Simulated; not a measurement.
**G0W0 on several functionals: H2CClF (P2_1)**

One-shot GW is not self-consistent; how far does the start matter for H2CClF (P2_1)?

Calculated with an electronic-structure code; G0W0 on several functionals, plane waves, PAW.

## 1. Set-up

It takes space group P2_1 (No. 4, monoclinic). The conventional cell has a = 5.021 Å, b = 4.148 Å, c = 6.768 Å, α = 90.00°, β = 108.21°, γ = 90.00°. Nearest to H lie 1 C at 1.09 Å. Nearest to C lie 2 H at 1.09 Å and 1 F at 1.38 Å and 1 Cl at 1.79 Å. Nearest to Cl lie 1 C at 1.79 Å. F has 1 C at 1.38 Å nearest. Farther neighbours and most contacts between anions are not listed.

Geometry: measured cell, ions relaxed with PBE. The runs that relaxed it are not among those shown. The default PAW set here is soft_2. Its files were made with PBE.

## 2. G0W0 on PBE

Now the one-shot GW correction: screening in the RPA, then the self-energy of the levels asked for.

This step: G0W0 on PBE, plane waves, PAW.

File input.yaml:

```yaml
crystal:
  lattice:
    - [5.0206, 0.0, 0.0]
    - [0.0, 4.1477, 0.0]
    - [-2.1143188253, 0.0, 6.4288463713]
  atoms:
    - { symbol: H, position: [0.2853907074, 0.3914333251, 0.1553547444] }
    - { symbol: H, position: [0.7146092926, 0.8914333251, 0.8446452556] }
    - { symbol: H, position: [0.5708661695, 0.1079278767, 0.2708692269] }
    - { symbol: H, position: [0.4291338305, 0.6079278767, 0.7291307731] }
    - { symbol: C, position: [0.3461441783, 0.1407585261, 0.1942650717] }
    - { symbol: C, position: [0.6538558217, 0.6407585261, 0.8057349283] }
    - { symbol: Cl, position: [0.1665216804, 0.0025228448, 0.3683413112] }
    - { symbol: Cl, position: [0.8334783196, 0.5025228448, 0.6316586888] }
    - { symbol: F, position: [0.2645503672, 0.9578574273, 0.0149998989] }
    - { symbol: F, position: [0.7354496328, 0.4578574273, 0.9850001011] }
kpoints:
  mp_grid: { grid: [4, 4, 2] }
hamiltonian:
  xc: pbe
scf:
  occupations: { method: fixed }
gw:
  n_empty_bands: 285
  ecut_chi: 96
  qp_bands: [v3, c3]
  qp_kpoints: band_edges
  screening: { model: contour_deformation }
```

Started as:

```bash
dft run input.yaml --threads 3 --pin off --max-ram 92160MiB --backend cuda --events-out ev --progress --plain --runs-dir out --devices 1 --max-vram 13GiB  # rebuilt from the run's record
```

Numbers of over 12 decimals in the logs are rounded to 6 here.

Output:

```text
GPUs: using 1 of 1 available (devices: 1).
Engine: dft, x86_64-unknown-linux-gnu
Pseudopotentials: kind: paw
Pseudopotential: H, paw, valence charge 1, recommended cutoff 420 eV (normal), H.paw
Pseudopotential: C, paw, valence charge 4, recommended cutoff 420 eV (normal), C.paw
Pseudopotential: Cl, paw, valence charge 7, recommended cutoff 420 eV (normal), Cl.paw
Pseudopotential: F, paw, valence charge 7, recommended cutoff 420 eV (normal), F.paw
Functional definition: PBE
  parameter kappa = 0.804
  parameter beta = 0.066725
  exchange = pbe_x(kappa = kappa, mu = beta*pi^2/3)
  correlation = pbe_c(beta = beta)
device memory: the entry about to start is reckoned to put 1.1 GiB on a device that reports 41.8 GiB free (of which the cap on the GPU budget leaves the run 13.0 GiB)
GPU FFT provider: cuFFT
GPU libraries: cuBLAS 13.8.2, cuFFT 12.4.0, cuSOLVER 12.3.4
Crystal: 10 atoms, lattice volume = 133.874 Å³
Basis set: ecut = 420 eV, 2603 PW (Γ)
Bands: 30, of which v1, the nominal top of the filled ones, is band 20 counted from 1 (19 counted from 0)
Symmetry: 2 space group operations
Space group: P21 (ITA 4), of the structure as read, at distance tolerance 5.1e-5 Å
k-points: 18 of 32 (time reversal used)
Non-local potential: H, projectors of the file, l = 0: 2, l = 1: 1
Non-local potential: C, projectors of the file, l = 0: 2, l = 1: 2, l = 2: 1
Non-local potential: Cl, projectors of the file, l = 0: 2, l = 1: 2, l = 2: 2
Non-local potential: F, projectors of the file, l = 0: 2, l = 1: 2, l = 2: 1
PAW form: soft (Blöchl's): semilocal exchange-correlation on the pseudo side does not see the compensation charge
PAW one-centre angular grid: H, 110 points (default); XC on 64 Gauss nodes
PAW one-centre angular grid: C, 110 points (default); XC on 64 Gauss nodes
PAW one-centre angular grid: Cl, 110 points (default); XC on 64 Gauss nodes
PAW one-centre angular grid: F, 110 points (default); XC on 64 Gauss nodes
Initial density: superposition of atomic densities (neutral atoms: chi_scale 0, normalization atom), corrected by the library's trained network
Initial wavefunctions: pseudopotential atomic-orbital guess
GPU buffer pool allocated for 51840 grid points (all kernels)
GPU transforms: local potential and band sums: pruned to the plane-wave sphere, on 36×27×45
Functional: x = pbe(κ = 0.804, μ = 0.219515), c = pbe(β = 0.066725)
SCF iter   1: F=—  HF=-4341.606285 eV  |F-HF|=—  |Δ(HF+E_count)|=         —  Δρ=1.53e-3  dr2=8.72e-4  ethr=1.77e-3  ⟨swp⟩=5.1  Hψ=2181  notcnv=0  defer=144
preconditioner: auto → Resta (q_TF=auto, 2.231 Å⁻¹)  ε∞=2.9  [insulator: Δε(μ)=5.995 eV  Ē_g=14.002 eV  n_scr=26 (ndim 8)  ℏωp=19.3 eV  f_vac=0.108  ε∞_Penn≈2.9]
SCF iter   2: F=—  HF=-4341.607819 eV  |F-HF|=—  |Δ(HF+E_count)|=   1.53e-3  Δρ=8.09e-4  dr2=2.59e-4  ethr=2.18e-6  ⟨swp⟩=2.7  Hψ=1213  notcnv=0  defer=144
SCF iter   3: F=—  HF=-4341.608489 eV  |F-HF|=—  |Δ(HF+E_count)|=   6.70e-4  Δρ=2.97e-4  dr2=5.78e-5  ethr=6.48e-7  ⟨swp⟩=2.0  Hψ=828  notcnv=0  defer=144
SCF iter   4: F=—  HF=-4341.608569 eV  |F-HF|=—  |Δ(HF+E_count)|=   7.97e-5  Δρ=6.06e-5  dr2=4.87e-6  ethr=1.45e-7  ⟨swp⟩=2.6  Hψ=933  notcnv=0  defer=144
SCF iter   5: F=—  HF=-4341.608571 eV  |F-HF|=—  |Δ(HF+E_count)|=   2.25e-6  Δρ=3.44e-5  dr2=9.75e-7  ethr=1.22e-8  ⟨swp⟩=2.8  Hψ=833  notcnv=0  defer=144
SCF iter   6: F=—  HF=-4341.608571 eV  |F-HF|=—  |Δ(HF+E_count)|=   2.82e-7  Δρ=1.28e-5  dr2=1.59e-7  ethr=2.44e-9  ⟨swp⟩=2.9  Hψ=1004  notcnv=0  defer=144
SCF iter   7: F=-4341.608571 eV  HF=-4341.608571 eV  |F-HF|=2.36e-11  |Δ(HF+E_count)|=   9.44e-8  Δρ=1.72e-6  dr2=3.87e-9  ethr=2.50e-10  ⟨swp⟩=8.7  Hψ=2347  notcnv=0
SCF 1 converged in 7 iterations: F = -4341.608571 eV  dr2 = 3.87e-9
  greatest PAW one-centre occupation: 0.932 electrons in one spin orbital (limit 2), on the F atom at site 9 (counted from 0), in its partial waves of l = 0
device memory: the entry about to start is reckoned to put 1.2 GiB (of the 1.3 GiB reckoned in all, the device holds 0.1 GiB already) on a device that reports 40.5 GiB free (of which the cap on the GPU budget leaves the run 12.9 GiB)
NSCF: frozen V_eff on 18 k-points, pencils in batches of 32, up to order 120
the band table was solved once the SCF had ended and its energy, with any forces and stress, was formed, with the checks that follow a solve (2302 applications of the Hamiltonian). They found nothing against the state; the energy, forces and stress were not computed again (output.eigenvalues in the input reference)
device memory: the entry about to start is reckoned to put 5.2 GiB on a device that reports 40.3 GiB free (of which the cap on the GPU budget leaves the run 13.0 GiB)
NSCF: frozen V_eff on 18 k-points
G₀W₀ screening: q 1/18
[... further progress lines ...]
device memory: the entry about to start is reckoned to put 0.4 GiB on a device that reports 36.6 GiB free (of which the cap on the GPU budget leaves the run 13.0 GiB)
NSCF: frozen V_eff on 1 k-points
device memory: the entry about to start is reckoned to put 0.5 GiB on a device that reports 36.6 GiB free (of which the cap on the GPU budget leaves the run 13.0 GiB)
NSCF: frozen V_eff on 1 k-points
SCF converged after 7 iterations
Free energy (F): -4341.608571 eV
Harris-Foulkes:  -4341.608571 eV  (|F-HF|=2.36e-11)
Internal energy: -4341.608571 eV  (E = F + TS)
E sigma→0 (E₀):  -4341.608571 eV
Fermi energy:    -0.638675 eV
--- Per-component energies (eV) ---
  E_band       = -302.456630
  E_kinetic    = 966.190213
  E_local      = -2749.921670  (includes V_loc(G=0)·N_el)
  E_nonlocal   = 264.470546
  E_hartree    = 983.658204
  E_xc         = -502.593272
  E_vxc        = -609.485319  (∫ρ·V_xc dr)
  E_paw        = -1919.564816  (= ΣΔE_a)
  E_vpaw       = -141.024539  (= ΣTr[D̂ρ^β])
  E_aug_tail   = -0.001295  (compensation charges beyond the density's cutoff)
  E_ewald      = -1383.846480
  E_smearing   = -0.000000  (= −TS)
  E_closure    = 0.000000  (closes the sum)
  Σ components = -4341.608571   (vs F -4341.608571, Δ=0.00e0)
--- Band table (eV; the first three rows and the last of 18) ---
  k-point 0: bands = [... 16 lower, -1.4015, -1.3764, -1.3552, -0.8884, 5.7133, 5.9528, 6.4523, 7.5892, ... 6 higher]
  k-point 1: bands = [... 16 lower, -1.5417, -1.2640, -1.2484, -0.9205, 5.7843, 5.8114, 6.7083, 7.0240, ... 6 higher]
  k-point 2: bands = [... 16 lower, -1.4757, -1.4155, -1.2257, -0.8710, 5.6744, 5.9702, 6.7764, 7.6708, ... 6 higher]
  k-point 17: bands = [... 16 lower, -1.4113, -1.4113, -0.6445, -0.6445, 5.8940, 5.8940, 7.1943, 7.1943, ... 6 higher]
--- G₀W₀: contour deformation, 5 samples at zero and on the imaginary axis and 1 off it, 32 q-points, 285 empty bands' worth ---
  eigenvalues of the whole cell's RPA ε∞ on this k-mesh (on a slab, of 1 + 4πα/V) = 2.0036, 2.0286, 2.3594; static W/v taken at q = 0 is 0.465535
  bands read: the sum over 305 bands ends inside a degenerate multiplet in 6 slots, whose members it reads at an even weight; the widest, k=4: bands 305 to 306 (counted from 1) at 1/2 each
  gw.qp_kpoints: band_edges: 18 of 18 stored k-points solved, in 1 pass; an edge of the gap read off the rows below is read off those points alone
    ik  band        ε_KS         Σx   Σc(E_QP)       V_xc       Z   E_QP_lin       E_QP  E_QP is
     0    18     -1.3764   -21.8646     2.8629   -16.9663  0.8113    -3.4559    -3.4118  root
     0    19     -1.3552   -20.7926     2.7186   -15.9770  0.8127    -3.5011    -3.4522  root
     0    20     -0.8884   -21.1856     2.6099   -16.5487  0.8163    -2.9566    -2.9155  root
     0    21      5.7133    -8.7356    -3.6576   -14.4205  0.8375     7.7732     7.7406  root
     0    22      5.9528    -8.8659    -3.7508   -14.6904  0.8346     8.0626     8.0264  root
     0    23      6.4523    -5.9743    -3.3619   -10.6806  0.8603     7.8092     7.7967  root
     1    18     -1.2640   -21.5109     2.7744   -16.6649  0.8148    -3.3803    -3.3355  root
     1    19     -1.2484   -20.8088     2.6971   -16.0149  0.8137    -3.3931    -3.3451  root
     1    20     -0.9205   -21.3280     2.5959   -16.7415  0.8148    -2.9508    -2.9112  root
     1    21      5.7843    -9.3716    -3.8582   -15.4276  0.8313     8.0225     7.9819  root
     1    22      5.8114    -7.9757    -3.5591   -13.3939  0.8435     7.6971     7.6705  root
     1    23      6.7083    -5.7502    -3.2934   -10.3229  0.8619     7.9990     7.9877  root
     2    18     -1.4155   -21.9685     2.8946   -17.0283  0.8115    -3.5058    -3.4611  root
     2    19     -1.2257   -21.1506     2.7599   -16.2995  0.8147    -3.3635    -3.3168  root
     2    20     -0.8710   -21.5605     2.6982   -16.8226  0.8172    -2.9518    -2.9107  root
     2    21      5.6744    -8.6678    -3.6264   -14.2850  0.8388     7.6961     7.6652  root
     2    22      5.9702    -9.1151    -3.8073   -15.0565  0.8326     8.1430     8.1042  root
     2    23      6.7764    -6.6692    -3.5672   -11.8440  0.8532     8.4036     8.3840  root
     3    18     -1.3759   -21.3337     2.7328   -16.5469  0.8135    -3.4745    -3.4299  root
     3    19     -1.1531   -21.3035     2.7732   -16.4385  0.8154    -3.2911    -3.2450  root
     3    20     -0.9478   -21.3903     2.6778   -16.6736  0.8166    -3.0284    -2.9868  root
     3    21      5.7808    -9.2218    -3.7824   -15.1462  0.8330     7.9605     7.9226  root
     3    22      5.8964    -8.2195    -3.6311   -13.8010  0.8402     7.8770     7.8468  root
     3    23      7.0242    -8.1695    -3.7675   -13.9005  0.8436     9.0203     8.9877  root
[...]
16    22      5.9032    -9.3686    -3.7964   -15.3084  0.8318     8.0853     8.0465  root
    16    23      6.9427    -6.4494    -3.5014   -11.5839  0.8574     8.5955     8.5757  root
    17    18     -1.4113   -22.0727     2.8566   -17.1915  0.8127    -3.4785    -3.4358  root
    17    19     -0.6445   -21.8703     2.7193   -17.1246  0.8192    -2.7098    -2.6709  root
    17    20     -0.6445   -21.8703     2.7193   -17.1246  0.8192    -2.7098    -2.6709  root
    17    21      5.8940    -9.3250    -3.7826   -15.2451  0.8331     8.0697     8.0315  root
    17    22      5.8940    -9.3250    -3.7826   -15.2451  0.8331     8.0697     8.0315  root
    17    23      7.1943    -7.0034    -3.6280   -12.3974  0.8506     8.9852     8.9603  root
```

Wall time 27 s (1 × NVIDIA H100 80GB HBM3 (shared by 6 runs) with 3 threads of AMD EPYC 7R13 (Zen 3), shared host); peak memory 1.5 GiB.

Numbers from this step:

```
bands summed                                 : 305
RPA ε∞ on this mesh (eigenvalues)            : 2.004, 2.029, 2.359
plane waves in the screening matrix          : 299
q-points in the mesh                         : 32
G0W0 gap on the mesh                         : 9.981 eV
k of the valence top                         : -0.5, -0.5, 0
k of the conduction bottom                   : -0.5, 0, 0
starting gap on the mesh                     : 5.996 eV
Z at the valence top                         : 0.8190
Z at the conduction bottom                   : 0.8386
least direct G0W0 gap on the computed points : 10.02 eV
```

The gap on the mesh goes from 6.00 eV to 9.98 eV, a correction of +3.99 eV. Between the two edge states, bare exchange in place of the xc potential would open the gap by 10.41 eV, and correlation takes back 6.42 eV.

(Continued in part 2 of 2.)

[Paths, hosts, dates, memory and timing lines, banners, echoed tables and standing remarks are left out of the program output.]

[Logs are printed without paths, hosts, clocks, repeated set-up lines and the standing remarks that a program may print on its own settings, such as how far it seeks lower states.]

[Runs of the session that timed out or met a known fault of the program may be left out.]

[Cells called generated may have been cut or substituted from an entry of the Crystallography Open Database or the Materials Project.]

[Hosts, paths, dates, database ids (printed as entryN), source tags and the programs' standing remarks are cut or masked in the printed files.]
